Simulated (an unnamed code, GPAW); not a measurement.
# Ballistic transport through ethene-1,2-dithiol between two Ni chains, from relaxation to T(E), part 2 of 4

How well does ethene-1,2-dithiol between two Ni chains conduct once its atoms have relaxed, and how much do cheaper levels lose?

GPAW 26.7.0 and the unnamed code; unnamed-code plane waves; relaxation of the junction with the lead ends held; PAW set soft_1 (the session's first sound run).

So far. Step 2 (Relaxation): The relaxation lowered the energy of the cell by 1.64 eV.

## (3) Plane waves, PBE

A plane-wave run comes first: its basis does not favour the atoms, so it serves as the reference for the orbital bases.

This step: unnamed-code plane waves; Landauer transmission by layers, zero bias; PAW set soft_1 (unnamed code).

Input file input.yaml:

```yaml
crystal:
  lattice:
    - [9.3548211574, 0.0, 0.0]
    - [0.0, 9.0, 0.0]
    - [0.0, 0.0, 39.0880800586]
  atoms:
    - { symbol: Ni, position: [0.5, 0.5, 0.0276299066], spin: 1.0 }
    - { symbol: Ni, position: [0.5, 0.5, 0.0828897197], spin: 1.0 }
    - { symbol: Ni, position: [0.5, 0.5, 0.1381495328], spin: 1.0 }
    - { symbol: Ni, position: [0.5, 0.5, 0.193409346], spin: 1.0 }
    - { symbol: Ni, position: [0.5, 0.5, 0.2486691591], spin: 1.0 }
    - { symbol: Ni, position: [0.5, 0.5, 0.3039289723], spin: 1.0 }
    - { symbol: Ni, position: [0.3913807968, 0.4764826453, 0.354509428], spin: 1.0 }
    - { symbol: Ni, position: [0.488213289, 0.4997307631, 0.4066520799], spin: 1.0 }
    - { symbol: S, position: [0.367825843, 0.5034561006, 0.4520525097] }
    - { symbol: H, position: [0.6573769716, 0.5015086781, 0.4878961699] }
    - { symbol: C, position: [0.4309433282, 0.4990029082, 0.4935572412] }
    - { symbol: C, position: [0.5686895138, 0.4997325321, 0.5061878144] }
    - { symbol: H, position: [0.3422140173, 0.4965794435, 0.5118307141] }
    - { symbol: S, position: [0.6319872618, 0.4991689633, 0.5476913703] }
    - { symbol: Ni, position: [0.511756027, 0.4980563219, 0.5931268927], spin: 1.0 }
    - { symbol: Ni, position: [0.610022212, 0.4921072735, 0.6454031795], spin: 1.0 }
    - { symbol: Ni, position: [0.5, 0.5, 0.6960710277], spin: 1.0 }
    - { symbol: Ni, position: [0.5, 0.5, 0.7513308409], spin: 1.0 }
    - { symbol: Ni, position: [0.5, 0.5, 0.806590654], spin: 1.0 }
    - { symbol: Ni, position: [0.5, 0.5, 0.8618504672], spin: 1.0 }
    - { symbol: Ni, position: [0.5, 0.5, 0.9171102803], spin: 1.0 }
    - { symbol: Ni, position: [0.5, 0.5, 0.9723700934], spin: 1.0 }
magnetization:
  spin_polarized: true
kpoints:
  mp_grid: { grid: [1, 1, 2] }
hamiltonian:
  xc: pbe
  pseudopotentials: { kind: paw, paw: { folder: soft_1 } }
scf:
  occupations: { method: fermi_dirac, width: 0.1 }
output:
  transmission:
    leads: [[0, 1]]
    e_range: [-2, 2]
    de: 0.025
    kmesh: [1, 1]
    reduced_basis: true
  write_potential: true
  write_density: true
  volumetric_format: npy
```

Command:

```bash
dft run input.yaml --threads 4 --pin off --max-ram 8192MiB --backend cpu --events-out ev --progress --plain --runs-dir out
```

Numbers of over 12 decimals in the logs are rounded to 6 here.

What it wrote:

```text
[...]
Crystal: 22 atoms, lattice volume = 3290.958 Å³
Basis set: ecut = 420 eV, 64311 PW (Γ)
Bands: 196, of which v1, the nominal top of the filled ones, is band 155 counted from 1 (154 counted from 0)
Symmetry: 1 space group operations
[...]
k-points: 2
[...]
Starting moments: Σ|m| = 16 μB on 16 of 22 sites
[...]
SCF iter   1: F=—  HF=-95714.621948 eV  |F-HF|=—  |Δ(HF+E_count)|=         —  Δρ=2.62e-2 (↑2.62e-2 ↓9.79e-3)  dr2=3.66e1  dr2_m=4.17e0  M=20.068 μB ∫|m|=20.367 μB  β_m=0.30  ethr=3.10e-3  ⟨swp⟩=7.0  Hψ=3709  notcnv=0  defer=60
[...]
SCF iter  27: F=-95730.475310 eV  HF=-95730.475310 eV  |F-HF|=7.55e-8  |Δ(HF+E_count)|=   2.84e-8  Δρ=1.37e-6 (↑3.88e-7 ↓1.37e-6)  dr2=8.60e-8  dr2_m=1.08e-8  M=17.166 μB ∫|m|=18.088 μB  ethr=8.14e-12  ⟨swp⟩=14.8  Hψ=4210  notcnv=0
SCF 1 converged in 27 iterations: F = -95730.475310 eV  dr2 = 8.60e-8
[...]
transmission: 98 of 588 steps passed
transmission: 147 of 588 steps passed
[...]
transmission: 588 of 588 steps passed
WARN: The input density's exchange-correlation potential varies sharply where the density is thin. Do not read a vacuum level from v_tot or v_xc, or from such a field of the output density. On a cell that repeats whose density bears no net charge and no dipole along the vacuum's axis use v_es (v_loc + v_h of the components); under efield.dipole_correction with no amplitude use v_es + v_field, which holds any external [...]
SCF converged after 27 iterations
Magnetization: 17.1663 μB (163.5831 up, 146.4169 down)
Absolute magnetization: 18.0929 μB (∫|ρ↑−ρ↓|, with the PAW one-centre terms)
[...]
Per-site moments (μB) at R_I (Å): [(1.091938, 0.891000), (1.086688, 0.891000), (1.097027, 0.891000), (1.072571, 0.891000), (1.104496, 0.891000), (1.070887, 0.891000), (1.025679, 0.921103), (0.718232, 0.867106), (0.016374, 0.712352), (0.000509556, 0.451831), (0.00188643, 0.451804), (0.00170384, 0.451831), (0.000504414, 0.451804), (0.016673, 0.712383), (0.718191, 0.867160), (1.026459, 0.921159), (1.071421, 0.891000), (1.104482, 0.891000), (1.072578, 0.891000), (1.097140, 0.891000), (1.086683, 0.891000), (1.091883, 0.891000)]
Free energy (F): -95730.475310 eV
[...]
Internal energy: -95728.929866 eV  (E = F + TS)
E sigma→0 (E₀):  -95729.702588 eV
Entropy (-TS):   -1.545444 eV (-70.247 meV/atom)
Fermi energy:    -3.444675 eV
[...]
--- Band table (eV) ---
  k-point 0 ↑: bands = [... 151 lower, -4.3488, -4.3456, -4.2751, -4.2558, -4.2317, -4.2173, -4.2088, -4.1847, ... 37 higher]
  k-point 1 ↑: bands = [... 151 lower, -4.3628, -4.3430, -4.2834, -4.2465, -4.2304, -4.2239, -4.2074, -4.1794, ... 37 higher]
  k-point 0 ↓: bands = [... 151 lower, -3.3537, -3.3424, -3.2606, -3.2285, -3.2197, -3.1381, -3.0919, -3.0508, ... 37 higher]
  k-point 1 ↓: bands = [... 151 lower, -3.3857, -3.2826, -3.2751, -3.2278, -3.2261, -3.1820, -3.0884, -3.0034, ... 37 higher]
--- Transmission ---
  basis      : 737 plane waves across, 49 finite elements along
  points     : 1, standing for a mesh of 1 x 1
  filling    : by the input's occupations and mesh, since the crystals that have channels conduct as metals do. If one of these is a semiconductor, that mesh has misplaced its level
  energies   : 161 from -2.000000 to 2.000000 eV about the Fermi level, 0.025000 eV apart; the leads are filled to 0.000000 eV, and channels, transmission and decay are at 0.000000 eV
  crystal 0  : Ni1, at the sites [0, 1], period 2.1600 Å, over 25.92 Å; its Hamiltonian steps by up to 10.5 meV
    offset         : up to 0.0000 Å between an atom of the period and one for which it stands
    filled         : 26.1 meV over the level at which it is neutral
    channels       : 1.000000e0 up, 6.000000e0 down
    conductance    : 2.8651e14 S/m² at 300 K; may be off by some 0.0 % by where its bands' edges are placed, 6.4 % from the distance to neutral
  junction   : crystal 0 to crystal 0, 0.69 to 37.62 Å
    transmission   : 1.501534e-2 up, 4.062889e-1 down
    error estimate : 9.449292e-6 up, 4.462261e-4 down from the reduction of the transverse basis, at the most 2.210031e-3 at -1.375000 eV
    conductance    : 2.5836e13 S/m² at 300 K (2.6053e13 on every other energy)
    error estimate : 0.8 % from the energy spacing and 0.0 % from band edges of the leads and from resonances (wavevectors taken as independent; lower de), 0.1 % from the reduction of the transverse basis, 17.6 % from the steps of its leads' Hamiltonians or their offsets (lay more layers), 17.4 % from the distance to neutral
    resistance     : 3.4620e-2 Ω µm² beyond half of each lead's own
```

It took 7.7 min on 4 threads of Arm Neoverse V1, shared host; peak memory 6.4 GiB.

Reading the cycles: dr2 is the Hartree energy of the density residual (eV), the measure of convergence; HF is the Harris–Foulkes estimate of the energy, which meets the free energy F at convergence.

Numbers from this step:

| Property | Result |
| --- | --- |
| lead level | 0 eV from the Fermi level |
| transmission at the Fermi level, spin up | 0.01502 |
| transmission at the Fermi level, spin down | 0.4063 |
| lead channels, spin up | 1 |
| lead channels, spin down | 6 |
| step of the potential along the lead | 10.5 meV |
| offset of the lead | 0 Å |
| filling of the lead less its bulk value, in size | 26.1 meV |
| conductance | 0.2807 G₀ |

Each spin. Table of transmission, zone mean by energy, zero at the Fermi level:

```
energy (eV)  T, spin up  T, spin down
     -2.000       0.399        0.0159
     -1.900       0.632        0.0199
     -1.800       0.943        0.0590
     -1.700        1.13         0.115
     -1.600        1.19         0.109
     -1.575        1.21        0.0992
     -1.500       0.764        0.0743
     -1.400       0.227        0.0595
     -1.300       0.172         0.333
     -1.200       0.235         0.165
     -1.100       0.450         0.541
     -1.000        1.45         0.621
     -0.975        1.46         0.599
     -0.900       0.270         0.510
     -0.800       0.824         0.395
     -0.700      0.0186         0.309
     -0.600      0.0278         0.528
     -0.500      0.0179         0.530
     -0.400      0.0113          1.12
     -0.300     0.00739         0.658
     -0.200     0.00504         0.677
     -0.100     0.00373         0.406
      0.000      0.0150         0.406
      0.075     0.00112          1.00
      0.100     0.00112         0.976
      0.200      8.9e-4         0.302
      0.300      6.3e-4         0.200
      0.400      4.3e-4         0.566
      0.500      2.7e-4         0.274
      0.600      1.6e-4        0.0434
      0.700      8.6e-5       0.00831
      0.800      3.5e-5       0.00370
      0.900      7.6e-6       0.00204
      1.000      1.8e-7       0.00121
      1.100      1.4e-5        7.4e-4
      1.200      5.1e-5        4.4e-4
      1.300      1.2e-4        2.4e-4
      1.400      2.4e-4        1.1e-4
      1.500      4.4e-4        2.6e-5
      1.600      8.1e-4        2.1e-7
      1.700     0.00155        4.9e-5
      1.800     0.00335        2.4e-4
      1.900     0.00937        8.0e-4
      2.000      0.0476       0.00268
```

Each spin. Open channels, zone mean against energy, zero at the Fermi level:

```
energy (eV)  channels, spin up  channels, spin down
     -2.000                  3                    1
     -1.900                  3                    3
     -1.800                  4                    3
     -1.700                  4                    3
     -1.600                  4                    3
     -1.500                  6                    3
     -1.400                  6                    3
     -1.300                  6                    3
     -1.200                  6                    4
     -1.100                  6                    4
     -1.000                  4                    4
     -0.900                  4                    4
     -0.800                  4                    4
     -0.700                  3                    4
     -0.600                  1                    6
     -0.500                  1                    6
     -0.400                  1                    6
     -0.300                  1                    6
     -0.200                  1                    6
     -0.100                  1                    6
      0.000                  1                    6
      0.100                  1                    4
      0.200                  1                    4
      0.300                  1                    4
      0.400                  1                    4
      0.500                  1                    3
      0.600                  1                    3
      0.700                  1                    1
      0.800                  1                    1
      0.900                  1                    1
      1.000                  1                    1
      1.100                  1                    1
      1.200                  1                    1
      1.300                  1                    1
      1.400                  1                    1
      1.500                  1                    1
      1.600                  1                    1
      1.700                  1                    1
      1.800                  1                    1
      1.900                  1                    1
      2.000                  1                    1
```

At 0.0000 eV from the Fermi level; k in fractions of b1, b2; points that symmetry leaves. k resolved, by row:

```
spin  k1  k2  weight  t_junction_0  channels_crystal_0
  up   0   0       1       0.01502                   1
  dn   0   0       1        0.4063                   6
```

Crystal 0, spin up, k parallel (0, 0); distinct values, listed up to 1.5 1/Å. Table of Im kz of the slowest decaying states by energy, zero at the Fermi level:

```
energy (eV)  decay 1 (Å⁻¹)  decay 2 (Å⁻¹)  decay 3 (Å⁻¹)  decay 4 (Å⁻¹)
     -2.000          0.256          0.722          0.723           1.28
     -1.800          0.545          0.546           1.26           1.26
     -1.600          0.172          0.177           1.24           1.25
     -1.400           1.22           1.23           1.26           1.37
     -1.200           1.20           1.21           1.24           1.35
     -1.000          0.124          0.130           1.18           1.19
     -0.800          0.532          0.534           1.17           1.17
     -0.600         0.0944         0.0961          0.195          0.713
     -0.400          0.216          0.217          0.325          0.838
     -0.200          0.279          0.280          0.414          0.935
      0.000          0.321          0.321          0.485           1.01
      0.200          0.349          0.350          0.545           1.07
      0.400          0.368          0.368          0.596           1.05
      0.600          0.378          0.379          0.642           1.02
      0.800          0.381          0.382          0.682          0.993
      1.000          0.378          0.378          0.719          0.966
      1.200          0.367          0.368          0.752          0.937
      1.400          0.350          0.352          0.783          0.908
      1.600          0.326          0.328          0.811          0.877
      1.800          0.293          0.295          0.837          0.846
      2.000          0.249          0.252          0.813          0.862
```

Crystal 0, spin up, k parallel (0, 0). The Re kz of states that move upwards by energy, zero at the Fermi level:

```
energy (eV)  channel 1 (Å⁻¹)  channel 2 (Å⁻¹)  channel 3 (Å⁻¹)  channel 4 (Å⁻¹)  channel 5 (Å⁻¹)  channel 6 (Å⁻¹)
     -2.000           -0.710           -0.709            0.800                -                -                -
     -1.800           -0.628           -0.627            0.148            0.851                -                -
     -1.600           -0.548           -0.547            0.330            0.907                -                -
     -1.400           -0.468           -0.467            0.441            0.552            0.554            0.970
     -1.200           -0.386           -0.385            0.526            0.885            0.887             1.04
     -1.000           -0.297           -0.296            0.596             1.14                -                -
     -0.800           -0.189           -0.188            0.656             1.28                -                -
     -0.600            0.707                -                -                -                -                -
     -0.400            0.752                -                -                -                -                -
     -0.200            0.792                -                -                -                -                -
      0.000            0.829                -                -                -                -                -
      0.200            0.863                -                -                -                -                -
      0.400            0.895                -                -                -                -                -
      0.600            0.925                -                -                -                -                -
      0.800            0.953                -                -                -                -                -
      1.000            0.980                -                -                -                -                -
      1.200             1.01                -                -                -                -                -
      1.400             1.03                -                -                -                -                -
      1.600             1.06                -                -                -                -                -
      1.800             1.08                -                -                -                -                -
      2.000             1.11                -                -                -                -                -
```

Crystal 0, spin dn, k parallel (0, 0); distinct values, listed up to 1.5 1/Å. Im kz of the slowest decaying states against energy, zero at the Fermi level:

```
energy (eV)  decay 1 (Å⁻¹)  decay 2 (Å⁻¹)  decay 3 (Å⁻¹)  decay 4 (Å⁻¹)
     -2.000          0.165          0.167          0.566           1.08
     -1.800          0.487           1.02           1.03           1.24
     -1.600          0.389          0.954          0.956           1.22
     -1.400          0.251          0.873          0.875           1.20
     -1.200          0.774          0.775           1.18           1.18
     -1.000          0.644          0.645           1.16           1.16
     -0.800          0.452          0.452           1.14           1.14
     -0.600           1.12           1.12           1.17           1.29
     -0.400           1.10           1.10           1.14           1.27
     -0.200           1.08           1.08           1.12           1.24
      0.000           1.06           1.06           1.10           1.22
      0.200          0.478          0.479           1.04           1.04
      0.400          0.660          0.661           1.02           1.03
      0.600          0.208          0.786          0.786          0.998
      0.800          0.134          0.135          0.329          0.883
      1.000          0.199          0.199          0.413          0.961
      1.200          0.232          0.233          0.480          0.936
      1.400          0.248          0.249          0.536          0.907
      1.600          0.251          0.252          0.584          0.876
      1.800          0.241          0.243          0.627          0.845
      2.000          0.218          0.220          0.665          0.812
```

Crystal 0, spin dn, k parallel (0, 0). Table of Re kz of states that move upwards by energy, zero at the Fermi level:

```
energy (eV)  channel 1 (Å⁻¹)  channel 2 (Å⁻¹)  channel 3 (Å⁻¹)  channel 4 (Å⁻¹)  channel 5 (Å⁻¹)  channel 6 (Å⁻¹)
    -2.0000            0.629                -                -                -                -                -
    -1.7500            -1.15            -1.15            0.673                -                -                -
    -1.5000           -0.984           -0.984            0.716                -                -                -
    -1.2500           -0.859           -0.859           0.0727            0.759                -                -
    -1.0000           -0.751           -0.751            0.350            0.804                -                -
    -0.7500           -0.652           -0.652            0.494            0.852                -                -
    -0.5000           -0.559           -0.559            0.437            0.438            0.605            0.906
    -0.2500           -0.468           -0.467            0.696            0.815            0.816            0.973
     0.0000           -0.376           -0.376            0.771             1.06             1.33             1.33
     0.2500           -0.279           -0.279            0.831             1.18                -                -
     0.5000           -0.165           -0.165            0.881                -                -                -
     0.7500            0.923                -                -                -                -                -
     1.0000            0.961                -                -                -                -                -
     1.2500            0.996                -                -                -                -                -
     1.5000             1.03                -                -                -                -                -
     1.7500             1.06                -                -                -                -                -
     2.0000             1.09                -                -                -                -                -
```

(Part 2 of 4 ends here.)

[Logs are printed without paths, hosts, clocks, repeated set-up lines and the standing remarks that a program may print on its own settings, such as how far it seeks lower states.]

[Hosts, paths, dates, database ids (printed as entryN), source tags and the programs' standing remarks are cut or masked in the printed files.]
